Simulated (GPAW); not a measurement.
Records of electronic-structure calculations.

**Work function of Ga2STe monolayer at several levels**

The cell holds 4 atoms: 1 Te, 2 Ga and 1 S. Its edges and angles: a = 3.900 Å, b = 3.900 Å, c = 20.820 Å, α = 90.0°, β = 90.0°, γ = 120.0°. Vacuum lies along c.

```xyz
4
Lattice="3.8997 0.0000 0.0000 -1.9498 3.3772 0.0000 0.0000 0.0000 20.8196" Properties=species:S:1:pos:R:3
Te    0.0000    2.2515    8.0000
Ga    0.0000    0.0000    9.3764
Ga    0.0000    0.0000   11.8509
S     0.0000    2.2515   12.8196
```

- method: GPAW, PAW setups; slab in vacuum (and 2 further levels or steps)
- program: GPAW 26.7.0
- settings of one run: mode pw, cutoff 400 eV, PBE, k mesh (9, 9), fermi-dirac smearing, smearing width 0.05 eV, nbands 200, dipole on, probe 5.8 Å, vac 8 Å
- cost: 9 runs, 15 min in all on 1 thread of Arm Neoverse V1, shared host (the runs of this entry)
- notes: The levels nearest the Fermi level on the mesh lie 0.945 eV apart, so the slab is gapped there: the smearing puts the Fermi level inside the gap, and from either face the ionisation energy is the work function plus 0.49 eV. Both are Kohn-Sham levels on the mesh, and semilocal gaps are too small, so the affinity tends to come out too large and the ionisation energy too small. Work functions of a gapped slab move with the place of the Fermi level in the gap; over the runs without a planted fault the highest filled level on the mesh lies 5.49 (revPBE) to 5.95 eV (vdW-DF2) under the upper vacuum level. The relaxation of atoms and cell ran in a fully periodic cell without the dipole layer, so the atoms of this polar layer felt a small spurious field. The layer’s cell and atoms come from the relaxation; spin-orbit coupling and temperature are left out.
- work function, upper and lower face (Fermi level placed in the gap by the smearing): 5.080 and 4.433 eV
- ionisation energy from the upper face (highest filled level on the mesh): 5.57 eV
- electron affinity from the upper face (lowest empty Kohn-Sham level on the mesh): 4.62 eV
- dipole along the normal: -0.0477 e Å

With plane waves and PBE the ionisation energy from the upper face is 5.57 eV and the Kohn-Sham electron affinity 4.62 eV. The two faces differ by 0.65 eV, the step that the slab's dipole makes (e p/(ε0 A) gives 0.65 eV), so the dipole layer is needed.

[Logs are printed without paths, hosts, clocks, repeated set-up lines and the standing remarks that a program may print on its own settings, such as how far it seeks lower states.]

[Hosts, paths, dates, database ids (printed as entryN), source tags and the programs' standing remarks are cut or masked in the printed files.]
